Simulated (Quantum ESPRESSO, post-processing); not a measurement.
# 2H-WSSe, 1 layer, stepped through the field along the normal, part 4 of 4

What law, if any, do the results for 2H-WSSe, 1 layer follow against the field along the normal?

Quantum ESPRESSO 7.5; plane-wave DFT, PBE, PseudoDojo fully relativistic norm-conserving pseudopotentials.

So far. Step 2 (Relaxing cell and ions of the reference):  The last row is no step: it is a fresh SCF in the final cell with a new plane-wave basis, +1 meV from the row before. Step 5 (Band structure, 0 V/Å): Along this path the valence top lies at K and the conduction bottom between K and Γ.

**7. Self-consistent run, 0.3 V/Å**

m5.scf.in reads:

```
&control
  prefix = 'm5.scf'
  outdir = './out'
  pseudo_dir = './pseudo'
  calculation = 'scf'
  tprnfor = .true.
  tefield = .true.
  dipfield = .true.
/
&system
  ibrav = 0
  nat = 3
  ntyp = 3
  ecutwfc = 78
  ecutrho = 312
  occupations = 'smearing'
  smearing = 'fd'
  degauss = 0.002
  edir = 3
  emaxpos = 0.97
  eopreg = 0.04
  eamp = 0.00583407
  noncolin = .true.
  lspinorb = .true.
  nbnd = 42
/
&electrons
  conv_thr = 1e-09
  mixing_beta = 0.4
  electron_maxstep = 120
  mixing_mode = 'plain'
  startingpot = 'file'
/
ATOMIC_SPECIES
  Se  78.9710  Se.dojo-fr-pbe-0.4-standard.upf
  W   183.8400  W.dojo-fr-pbe-0.4-standard.upf
  S   32.0600  S.dojo-fr-pbe-0.4-standard.upf
CELL_PARAMETERS angstrom
  3.22149388300000 0.00000000000000 0.00000000000000
  -1.61074694200000 2.78989554100000 0.00000000000000
  0.00000000000000 0.00000000000000 20.60481280800000
ATOMIC_POSITIONS crystal
  Se  0.333333333300 0.666666666700 0.421149789900
  W   0.000000000000 0.000000000000 0.504593355700
  S   0.333333333300 0.666666666700 0.579513564600
K_POINTS automatic
  6 6 1 0 0 0
```

Started as:

```sh
$ cp -r out/m0.scf.save out/m5.scf.save
$ OMP_NUM_THREADS=1 mpirun -n 4 pw.x -nk 2 -in m5.scf.in > m5.scf.out
```

Log:

```text
[banner, memory and clock lines left out]
Program PWSCF v.7.5 starts
[...]
number of electrons       =        36.00
     number of Kohn-Sham states=           42
     kinetic-energy cutoff     =      78.0000  Ry
     charge density cutoff     =     312.0000  Ry
[...]
number of k points=    20  Fermi-Dirac smearing, width (Ry)=  0.0020
[...]
Dense  grid:   116271 G-vectors     FFT dimensions: (  36,  36, 225)
     The initial density is read from file :
[...]
Starting wfcs are   46 randomized atomic wfcs
[...]
estimated scf accuracy    <       0.07958206 Ry
[...]
estimated scf accuracy    <       0.89966771 Ry
[...]
estimated scf accuracy    <       0.00301719 Ry
[...]
estimated scf accuracy    <       0.00019255 Ry
[...]
estimated scf accuracy    <       0.00003055 Ry
[...]
estimated scf accuracy    <       0.00001112 Ry
[...]
estimated scf accuracy    <       0.00000007 Ry
[...]
estimated scf accuracy    <       0.00000063 Ry
[...]
estimated scf accuracy    <       0.00000003 Ry
[...]
estimated scf accuracy    <       0.00000001 Ry
[...]
estimated scf accuracy    <          4.2E-09 Ry
[...]
Computed dipole along edir(3) :
        Dipole                0.0845 Ry au,          0.2149 Debye
        Dipole field          0.0009 Ry au,
        E field amplitude [Ha a.u.]:  5.8341E-03
        Potential amp.        0.3726 Ry
        Total length         37.3800 bohr
[...]
the Fermi energy is     0.9982 ev
!    total energy              =    -416.64675829 Ry
     estimated scf accuracy    <          6.6E-11 Ry
     smearing contrib. (-TS)   =      -0.00000000 Ry
     internal energy E=F+TS    =    -416.64675829 Ry
[...]
one-electron contribution =   -2164.75874333 Ry
     hartree contribution      =    1079.03410209 Ry
     xc contribution           =     -88.07066026 Ry
     ewald contribution        =     757.14945771 Ry
     electric field correction =      -0.00091450 Ry
     convergence has been achieved in  12 iterations
[...]
Total force =     0.006970     Total SCF correction =     0.000076
[...]
```

Wall time 3.4 min (4 MPI ranks of Arm Neoverse V1, shared host); peak memory 1.1 GiB; 14 min of CPU time.

This step gave:

| Item | Value |
| --- | --- |
| free energy | -5668.7679 eV |
| Fermi energy | 0.9982 eV |
| dipole along the normal | 0.04474 e·Å |
| valence top, on the run's zero | 0.2583 eV |
| conduction bottom, on the run's zero | 1.709 eV |
| gap by band count | 1.451 eV |

**8. Ground state, 0.4 V/Å**

m6.scf.in, as its differences from the input of step 7:

```diff
@@ -1,3 +1,3 @@
 &control
-  prefix = 'm5.scf'
+  prefix = 'm6.scf'
   outdir = './out'
@@ -21,3 +21,3 @@
   eopreg = 0.04
-  eamp = 0.00583407
+  eamp = 0.00777876
   noncolin = .true.
```

Started as:

```sh
$ cp -r out/m0.scf.save out/m6.scf.save
$ OMP_NUM_THREADS=1 mpirun -n 4 pw.x -nk 2 -in m6.scf.in > m6.scf.out
```

Log:

```text
[banner, memory and clock lines left out]
Program PWSCF v.7.5 starts
[...]
number of electrons       =        36.00
     number of Kohn-Sham states=           42
     kinetic-energy cutoff     =      78.0000  Ry
     charge density cutoff     =     312.0000  Ry
[...]
number of k points=    20  Fermi-Dirac smearing, width (Ry)=  0.0020
[...]
Dense  grid:   116271 G-vectors     FFT dimensions: (  36,  36, 225)
     The initial density is read from file :
[...]
Starting wfcs are   46 randomized atomic wfcs
[...]
estimated scf accuracy    <       0.14207454 Ry
[...]
estimated scf accuracy    <       1.63946944 Ry
[...]
estimated scf accuracy    <       0.00564065 Ry
[...]
estimated scf accuracy    <       0.00039769 Ry
[...]
estimated scf accuracy    <       0.00004119 Ry
[...]
estimated scf accuracy    <       0.00003767 Ry
[...]
estimated scf accuracy    <       0.00000023 Ry
[...]
estimated scf accuracy    <       0.00000152 Ry
[...]
estimated scf accuracy    <       0.00000022 Ry
[...]
estimated scf accuracy    <          9.2E-09 Ry
[...]
estimated scf accuracy    <       0.00000002 Ry
[...]
estimated scf accuracy    <          1.5E-09 Ry
[...]
Computed dipole along edir(3) :
        Dipole                0.1350 Ry au,          0.3430 Debye
        Dipole field          0.0014 Ry au,
        E field amplitude [Ha a.u.]:  7.7788E-03
        Potential amp.        0.4801 Ry
        Total length         37.3800 bohr
[...]
the Fermi energy is     1.0027 ev
!    total energy              =    -416.64718512 Ry
     estimated scf accuracy    <          3.0E-11 Ry
     smearing contrib. (-TS)   =      -0.00000000 Ry
     internal energy E=F+TS    =    -416.64718512 Ry
[...]
one-electron contribution =   -2164.81320954 Ry
     hartree contribution      =    1079.08873721 Ry
     xc contribution           =     -88.07025411 Ry
     ewald contribution        =     757.14945771 Ry
     electric field correction =      -0.00191639 Ry
     convergence has been achieved in  13 iterations
[...]
Total force =     0.006971     Total SCF correction =     0.000043
[...]
```

Wall time 3.7 min (4 MPI ranks); peak memory 1.1 GiB; 15 min of CPU time.

This step gave:

```
free energy                          : -5668.7737 eV
Fermi energy                         : 1.003 eV
dipole along the normal              : 0.07141 e·Å
valence top, on the run's zero       : 0.2643 eV
conduction bottom, on the run's zero : 1.712 eV
gap by band count                    : 1.447 eV
```

**9. The series side by side**

The series in one table, energies over the lowest:

```csv
the field along the normal,dipole (e Å),gap along the path (eV),"upper vacuum line at the top atoms, over the zero (eV)","lower vacuum line at the bottom atoms, over the zero (eV)",energy (eV)
-0.2 V/Å,-0.08848,1.463,5.717,4.589,0.0000
-0.1 V/Å,-0.06185,1.461,5.619,4.7,0.0075
0 V/Å,-0.03527,1.459,5.523,4.812,0.0124
0.1 V/Å,-0.008557,1.456,5.426,4.927,0.0146
0.2 V/Å,0.01803,1.454,5.332,5.042,0.0141
0.3 V/Å,0.04474,1.451,5.238,5.16,0.0110
0.4 V/Å,0.07141,1.447,5.146,5.278,0.0051
```

**10. The arithmetic**

4πα/A = 180.95 × 0.2665 e Å²/V / 8.988 Å² = 5.37 Å.

In linear response the energy changes by −(p₀ + p)E/2: at 0.2 V/Å, −(-0.0353 + 0.0180) × 0.2/2 = 0.0017 eV; the runs give 0.0017 eV.

**11. Outcome**

```
4πα/A from the weak fields                                                       : 5.37 Å
gap along the path, at -0.2 V/Å and at 0.4 V/Å                                   : 1.46, 1.45 eV
upper vacuum line at the top atoms, over the zero, at -0.2 V/Å and at 0.4 V/Å    : 5.72, 5.15 eV
lower vacuum line at the bottom atoms, over the zero, at -0.2 V/Å and at 0.4 V/Å : 4.59, 5.28 eV
```

The series holds 7 members; 4πα/A from the weak fields: 5.37 Å (PBE, PseudoDojo fully relativistic norm-conserving). The strongest fields leave the weak-field line by 0.1 % of the induced dipole. From -0.2 V/Å to 0.4 V/Å the gap along the path stays within 0.015 eV. From -0.2 V/Å to 0.4 V/Å the upper vacuum line at the top atoms, over the zero falls from 5.72 to 5.15 eV. From -0.2 V/Å to 0.4 V/Å the lower vacuum line at the bottom atoms, over the zero rises from 4.59 to 5.28 eV. Ions are held; semilocal gaps are too small; in strong fields empty levels can belong to the vacuum.

[Logs are printed without paths, hosts, clocks, repeated set-up lines and the standing remarks that a program may print on its own settings, such as how far it seeks lower states.]

[Hosts, paths, dates, database ids (printed as entryN), source tags and the programs' standing remarks are cut or masked in the printed files.]

[Maps of the electrostatic potential energy from the unnamed code leave out the sawtooth potential of an applied field or a dipole correction, so their vacuum need not be flat; planar profiles and work functions include it.]
